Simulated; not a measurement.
**One crystal, many levels of theory: AsP (honeycomb bilayer)**

Wanted: a ladder of band gaps for AsP (honeycomb bilayer), cheapest first.

Main program and level: unnamed code; density functionals, hybrids and G0W0, plane waves, PAW.

## Step 1: The starting structure

The cell holds 4 atoms: 2 P and 2 As. Cell: a = 3.440 Å, b = 3.440 Å, c = 34.200 Å, α = 90.0°, β = 90.0°, γ = 120.0°. Regions: layer 1 (PAs-hc), 2 atoms (1 P and 1 As); layer 2 (PAs-hc), 2 atoms (1 P and 1 As). Vacuum lies along c.

The structure was relaxed with PBE-D3(BJ). At the settings of the band run the largest force is still 0.11 eV/Å. The runs that relaxed it are not among those shown. The Coulomb interaction is cut off across the vacuum.

## Step 2: PBE on the 6×6×1 mesh

The cheap functional maps the bands first; the places of the edges decide which points the dearer methods must see.

This step: DFT, PBE, plane waves, PAW; PAW set soft_1.

Contents of input.yaml:

```yaml
crystal:
  lattice:
    - [3.4395743765, 0.0, 0.0]
    - [-1.7197871883, 2.9787587883, 0.0]
    - [0.0, 0.0, 34.2]
  atoms:
    - { symbol: P, position: [0.3333333333, 0.6666666667, 0.4578477812] }
    - { symbol: As, position: [0.6666666667, 0.3333333333, 0.4192466198] }
    - { symbol: P, position: [0.0, 0.0, 0.5807533802] }
    - { symbol: As, position: [0.6666666667, 0.3333333333, 0.5422745579] }
  periodic: [true, true, false]
kpoints:
  mp_grid: { grid: [6, 6, 1] }
  band_path:
    path:
      - [0, 0, 0]
      - [0.5, 0, 0]
      - [0.3333333333333, 0.3333333333333, 0]
      - [0, 0, 0]
    npoints: 10
hamiltonian:
  xc: pbe
  pseudopotentials: { kind: paw, paw: { folder: soft_1 } }
scf:
  occupations: { method: fermi_dirac, width: 0.02 }
  n_extra_bands: 5
output:
  eigenvalues: true
  forces: true
  stress: true
  write_density: true
  write_potential: true
  elf: true
  volumetric_format: npy
```

The run is started by

```console
> dft run input.yaml --threads 4 --pin off --max-ram 17510MiB --backend cpu --events-out ev --progress --plain --runs-dir out
```

Numbers of over 12 decimals in the logs are rounded to 6 here.

The program printed:

```text
scf.n_extra_bands = 5 over 20 filled bands (N_el = 40.0): the run solves 25 bands
Engine: dft, aarch64-unknown-linux-gnu
Pseudopotentials: kind: paw
Pseudopotential: P, paw, valence charge 5, recommended cutoff 420 eV (normal), soft_1/P.paw
Pseudopotential: As, paw, valence charge 15, recommended cutoff 420 eV (normal), soft_1/As.paw
Functional definition: PBE
  parameter kappa = 0.804
  parameter beta = 0.066725
  exchange = pbe_x(kappa = kappa, mu = beta*pi^2/3)
  correlation = pbe_c(beta = beta)
Crystal: 4 atoms, lattice volume = 350.402 Å³
Basis set: ecut = 420 eV, 6823 PW (Γ), exchange–correlation on 48×48×480 points (8 copies of the dense FFT grid, shifted against one another)
Bands: 25, of which v1, the nominal top of the filled ones, is band 20 counted from 1 (19 counted from 0)
Symmetry: 6 space group operations
Space group: P3m1 (ITA 156), of the structure as read, at distance tolerance 7.0e-5 Å
k-points: 7 of 36 (time reversal used)
Non-local potential: P, projectors of the file, l = 0: 2, l = 1: 2, l = 2: 1
Non-local potential: As, projectors of the file, l = 0: 2, l = 1: 2, l = 2: 3, l = 3: 1
PAW form: soft (Blöchl's): semilocal exchange-correlation on the pseudo side does not see the compensation charge
PAW one-centre angular grid: P, 110 points (default); XC on 64 Gauss nodes
PAW one-centre angular grid: As, 590 points (default); XC on 64 Gauss nodes
Initial density: superposition of atomic densities (neutral atoms: chi_scale 0, normalization atom)
Initial wavefunctions: pseudopotential atomic-orbital guess
Functional: x = pbe(κ = 0.804, μ = 0.219515), c = pbe(β = 0.066725)
SCF iter   1: F=—  HF=-11223.512535 eV  |F-HF|=—  |Δ(HF+E_count)|=         —  Δρ=1.66e-2  dr2=1.37e0  ethr=3.10e-3  ⟨swp⟩=14.4  Hψ=1305  notcnv=0
preconditioner: auto → Resta (q_TF=auto, 1.900 Å⁻¹)  ε∞=2.0  [insulator: Δε(μ)=0.839 eV  Ē_g=8.903 eV  σ=0.020 eV  W_gap=1.00  n_scr=20 (ndim 8)  ℏωp=8.9 eV  f_vac=0.716  D(μ)=0.00/eV (n_scr^D=0)  ε∞_Penn≈2.0  vacuum switching on, ρ_ref=5.7e-3 e/Å³]
SCF iter   2: F=—  HF=-11223.578851 eV  |F-HF|=—  |Δ(HF+E_count)|=   6.63e-2  Δρ=1.01e-2  dr2=3.94e0  ethr=3.10e-3  ⟨swp⟩=3.9  Hψ=319  notcnv=0  defer=6  recentre
preconditioner: auto → LDOS  [insulator: Δε(μ)=0.054 eV  Ē_g=8.718 eV  σ=0.020 eV  W_gap=0.59  n_scr=20 (ndim 8)  ℏωp=8.9 eV  f_vac=0.718  D(μ)=5.48/eV (n_scr^D=18)  ε∞_Penn≈2.0  β→1.0]
SCF iter   3: F=—  HF=-11223.379793 eV  |F-HF|=—  |Δ(HF+E_count)|=   1.99e-1  Δρ=1.02e-2  dr2=3.88e-1  ethr=3.10e-3  ⟨swp⟩=3.6  Hψ=336  notcnv=0  defer=4
SCF iter   4: F=—  HF=-11223.341350 eV  |F-HF|=—  |Δ(HF+E_count)|=   3.84e-2  Δρ=2.52e-3  dr2=1.72e-1  ethr=9.69e-4  ⟨swp⟩=3.1  Hψ=357  notcnv=0  defer=6
SCF iter   5: F=—  HF=-11223.318717 eV  |F-HF|=—  |Δ(HF+E_count)|=   2.26e-2  Δρ=9.47e-4  dr2=2.10e-2  ethr=4.30e-4  ⟨swp⟩=3.3  Hψ=287  notcnv=0  defer=6
SCF iter   6: F=—  HF=-11223.317783 eV  |F-HF|=—  |Δ(HF+E_count)|=   9.34e-4  Δρ=3.65e-4  dr2=3.73e-3  ethr=5.25e-5  ⟨swp⟩=3.0  Hψ=263  notcnv=0  defer=6
SCF iter   7: F=—  HF=-11223.317831 eV  |F-HF|=—  |Δ(HF+E_count)|=   4.81e-5  Δρ=8.77e-5  dr2=4.63e-5  ethr=9.33e-6  ⟨swp⟩=2.1  Hψ=244  notcnv=0  defer=6
SCF iter   8: F=—  HF=-11223.317869 eV  |F-HF|=—  |Δ(HF+E_count)|=   3.73e-5  Δρ=2.59e-5  dr2=2.87e-6  ethr=1.16e-7  ⟨swp⟩=3.1  Hψ=337  notcnv=0  defer=6
SCF iter   9: F=—  HF=-11223.317870 eV  |F-HF|=—  |Δ(HF+E_count)|=   1.48e-6  Δρ=6.89e-6  dr2=8.98e-7  ethr=7.18e-9  ⟨swp⟩=3.0  Hψ=355  notcnv=0  defer=6
SCF iter  10: F=-11223.317870 eV  HF=-11223.317870 eV  |F-HF|=1.41e-8  |Δ(HF+E_count)|=   1.63e-8  Δρ=2.40e-6  dr2=2.36e-8  ethr=2.50e-10  ⟨swp⟩=21.4  Hψ=1914  notcnv=0
SCF 1 converged in 10 iterations: F = -11223.317870 eV  dr2 = 2.36e-8
[...]
NSCF: frozen V_eff on 31 k-points
WARN: The input density's exchange-correlation potential varies sharply where the density is thin. Do not read a vacuum level from v_tot or v_xc, or from such a field of the output density. On a cell that repeats whose density bears no net charge and no dipole along the vacuum's axis use v_es (v_loc + v_h of the components); under efield.dipole_correction with no amplitude use v_es + v_field, which holds any external [...]
SCF converged after 10 iterations
Free energy (F): -11223.317870 eV
Harris-Foulkes:  -11223.317870 eV  (|F-HF|=1.41e-8)
Internal energy: -11223.317870 eV  (E = F + TS)
E sigma→0 (E₀):  -11223.317870 eV
Entropy (-TS):   -0.000000 eV (-0.000 meV/atom)
Fermi energy:    -4.657187 eV
--- Per-component energies (eV) ---
  E_band       = -1035.126631
  E_kinetic    = 327.764605
  E_local      = -89235.720492  (includes V_loc(G=0)·N_el)
  E_nonlocal   = -719.833895
  E_hartree    = 44549.838306
  E_xc         = -284.382116
  E_vxc        = -266.454608  (∫ρ·V_xc dr)
  E_paw        = -5143.492773  (= ΣΔE_a)
  E_vpaw       = -240.556740  (= ΣTr[D̂ρ^β])
  E_aug_tail   = -0.000012  (compensation charges beyond the density's cutoff)
  E_ewald      = 39282.508506
  E_smearing   = -0.000000  (= −TS)
  E_closure    = -0.000000  (closes the sum)
  Σ components = -11223.317870   (vs F -11223.317870, Δ=0.00e0)
--- Forces (eV/Å), atoms counted from 1 ---
  atom   1  P      0.00000000     0.00000000    -0.09970686
  atom   2  As    -0.00000000    -0.00000000    -0.06599681
  atom   3  P     -0.00000000    -0.00000000     0.05726616
  atom   4  As     0.00000000     0.00000000     0.10845130
  max |Σ_I F_I| component: 1.38e-5 eV/Å
--- 2D stress c σ (N/m, compression-positive) ---
        2.077110       0.000000       0.000000
        0.000000       2.077110       0.000000
        0.000000       0.000000       0.000000
  P = ½ c Tr σ = 2.0771 N/m
--- Band table (eV; the first three rows and the last of 7) ---
  k-point 0: bands = [... 16 lower, -6.0249, -5.5681, -5.5681, -5.0048, -3.1606, -2.4621 (-2.4621°), -2.2662, -2.2662, ... 1 higher]
  k-point 1: bands = [... 16 lower, -6.7504, -6.7285, -6.2840, -4.9849, -3.3659, -2.8278, -1.5628 (-1.5628°), -1.1327, ... 1 higher]
  k-point 2: bands = [... 16 lower, -7.6910, -7.2198, -6.7191, -6.0381, -4.3307, -3.3407, -1.9452, -1.2739, ... 1 higher]
  k-point 6: bands = [... 16 lower, -8.2840, -7.9944, -7.4240, -7.2123, -4.0476, -3.4212, -1.3440, -0.8656, ... 1 higher]
  ° read free of the cell's end (the report's vacuum.weakly_bound_levels)
```

Wall time 4.8 s (4 threads of Arm Neoverse V1, shared host); peak memory 0.6 GiB; 18 s of CPU time.

This step gave:

```
filled bands                    : 20
gap                             : 0.5464 eV
valence top at                  : k = (0.067, 0.067, 0.000)
conduction bottom at            : k = (0.350, 0.000, 0.000)
least direct gap                : 1.459 eV
cell height                     : 34.2 Å
thickness between outer atoms   : 5.524 Å
ionisation potential (top face) : 5.372 eV
electron affinity (top face)    : 4.825 eV
```

The gap is indirect, with the least direct gap 0.91 eV higher.

## Step 3: PBE+SOC on the 6×6×1 mesh

The many-body steps leave out spin-orbit coupling, so its effect is taken from a two-component run, with twice the bands.

This step: DFT, PBE with spin-orbit coupling, plane waves, PAW; PAW set soft_1.

Contents of input.yaml:

```yaml
crystal:
  lattice:
    - [3.4395743765, 0.0, 0.0]
    - [-1.7197871883, 2.9787587883, 0.0]
    - [0.0, 0.0, 34.2]
  atoms:
    - { symbol: P, position: [0.3333333333, 0.6666666667, 0.4578477812] }
    - { symbol: As, position: [0.6666666667, 0.3333333333, 0.4192466198] }
    - { symbol: P, position: [0.0, 0.0, 0.5807533802] }
    - { symbol: As, position: [0.6666666667, 0.3333333333, 0.5422745579] }
  periodic: [true, true, false]
kpoints:
  mp_grid: { grid: [6, 6, 1] }
  band_path:
    path:
      - [0.0, 0.0, 0.0]
      - [0.5, 0.0, 0.0]
      - [0.3333333333, 0.3333333333, 0.0]
      - [0.0666666667, 0.0666666667, 0.0]
      - [0.35, 0.0, 0.0]
      - [0.25, 0.0, 0.0]
    npoints: 1
hamiltonian:
  xc: pbe
  pseudopotentials: { kind: paw_fr, paw: { folder: soft_1 } }
scf:
  occupations: { method: fermi_dirac, width: 0.02 }
  n_extra_bands: 10
magnetization:
  noncollinear: true
  spin_orbit: true
output:
  eigenvalues: true
  forces: true
  stress: true
```

The program printed:

```text
[...]
non-collinear run that drives no moment, with spin-orbit: no starting moment large enough to seed its density (crystal.atoms[].spin), no starting occupations that ask for one, no magnetisation constraint and no magnetic field, so the semilocal B_xc is pinned to zero
Crystal: 4 atoms, lattice volume = 350.402 Å³
Basis set: ecut = 420 eV, 6823 PW (Γ), exchange–correlation on 48×48×480 points (8 copies of the dense FFT grid, shifted against one another)
Bands: 50, of which v1, the nominal top of the filled ones, is band 40 counted from 1 (39 counted from 0)
Symmetry: 6 space group operations + 6 with time reversal
[...]
k-points: 7 of 36 (time reversal used)
Projection manifold: j_resolved (fully-relativistic pseudo-atomic orbitals)
[...]
atom   2  As    -0.00000000    -0.00000000    -0.06612927
  atom   3  P      0.00000000    -0.00000000     0.05749469
  atom   4  As     0.00000000     0.00000000     0.10818845
  max |Σ_I F_I| component: 1.44e-5 eV/Å
--- 2D stress c σ (N/m, compression-positive) ---
        2.081464       0.000000       0.000000
        0.000000       2.081464       0.000000
        0.000000       0.000000       0.000000
  P = ½ c Tr σ = 2.0815 N/m
--- Band table (eV; the first three rows and the last of 7) ---
  k-point 0: bands = [... 36 lower, -5.4994, -5.4994, -4.9965, -4.9965, -3.1631, -3.1631, -2.4716 (-2.4716°), -2.4716 (-2.4716°), ... 6 higher]
  k-point 1: bands = [... 36 lower, -6.2868, -6.2846, -5.0021, -4.9655, -3.3797, -3.3526, -2.8448, -2.8159, ... 6 higher]
  k-point 2: bands = [... 36 lower, -6.7348, -6.6968, -6.0631, -6.0108, -4.3484, -4.3111, -3.3609, -3.3224, ... 6 higher]
  k-point 6: bands = [... 36 lower, -7.4578, -7.3954, -7.2114, -7.2089, -4.0743, -4.0190, -3.4533, -3.3903, ... 6 higher]
  ° read free of the cell's end (the report's vacuum.weakly_bound_levels)
[key lines of the parts left out:]
SCF converged after 10 iterations
Magnetization: |M| = 0.0000 μB,  M = (+0.0000, +0.0000, +0.0000) μB
Free energy (F): -11223.577181 eV
Fermi energy:    -4.656333 eV
```

The job ended after 18 s (4 threads; peak memory 1.6 GiB).

This step gave:

```yaml
gap: 0.5173 eV
valence_top_at: k = (0.067, 0.067, 0.000)
conduction_bottom_at: k = (0.350, 0.000, 0.000)
least_direct_gap: 1.420 eV
cell_height: 34.2 Å
thickness_between_outer_atoms: 5.524 Å
ionisation_potential_top_face: 5.360 eV
electron_affinity_top_face: 4.842 eV
```

The gap stands −0.03 eV against PBE.

## Step 4: HSE06 on the 6×6×1 mesh

HSE06 mixes in a quarter of exact exchange at short range. Exchange couples all pairs of k points, which makes a full band path dear, so levels are read on the mesh and at chosen points.

This step: DFT, HSE06, plane waves, PAW; PAW set soft_1.

input.yaml, the sections that differ from step 3:

```yaml
hamiltonian:
  xc: hse06
  pseudopotentials: { kind: paw, paw: { folder: soft_1 } }
scf:
  occupations: { method: fixed }
  n_extra_bands: 5
output:
  eigenvalues: true
# crystal, kpoints: as in step 3
# magnetization: removed
```

The program printed:

```text
[...]
davidson cushion auto → on  (no smearing: the cushion is to keep the highest requested band from converging to the state above it; pin scf.eigensolver.cushion to override)
Crystal: 4 atoms, lattice volume = 350.402 Å³
Basis set: ecut = 420 eV, 6823 PW (Γ)
Bands: 25, of which v1, the nominal top of the filled ones, is band 20 counted from 1 (19 counted from 0)
Symmetry: 6 space group operations
[...]
k-points: 7 of 36 (time reversal used)
[...]
k-point 0: bands = [... 16 lower, -6.5223, -6.0309, -6.0309, -5.3728, -2.7672, -2.0507, -1.8997, -1.8997, ... 1 higher]
  k-point 1: bands = [... 16 lower, -7.3269, -7.3085, -6.8061, -5.3884, -3.0925, -2.5216, -1.1237, -0.7444, ... 1 higher]
  k-point 2: bands = [... 16 lower, -8.3518, -7.8434, -7.2954, -6.5355, -4.1506, -3.1109, -1.6304, -0.8838, ... 1 higher]
  k-point 6: bands = [... 16 lower, -9.0152, -8.7282, -8.1193, -7.8326, -3.8849, -3.1992, -0.9192, -0.4358, ... 1 higher]
  the weakly bound empty levels are not read free of the cell's end (exact_exchange)
[key lines of the parts left out:]
Free energy (F): -11226.426324 eV
Fermi energy:    -5.372788 eV
```

Run time: 1.8 min. Hardware: 4 threads; peak memory 4.5 GiB.

Numbers from this step:

- gap: 1.113 eV
- valence top at: k = (0.067, 0.067, 0.000)
- conduction bottom at: k = (0.350, 0.000, 0.000)
- least direct gap: 2.102 eV
- ionisation potential (top face): 5.776 eV
- electron affinity (top face): 4.663 eV

The gap stands +0.57 eV against PBE.

[end of part 1 of 2]

[Paths, hosts, dates, memory and timing lines, banners, echoed tables and standing remarks are left out of the program output.]

[Logs are printed without paths, hosts, clocks, repeated set-up lines and the standing remarks that a program may print on its own settings, such as how far it seeks lower states.]

[Runs of the session that timed out or met a known fault of the program may be left out.]

[Cells called generated may have been cut or substituted from an entry of the Crystallography Open Database or the Materials Project.]

[Hosts, paths, dates, database ids (printed as entryN), source tags and the programs' standing remarks are cut or masked in the printed files.]
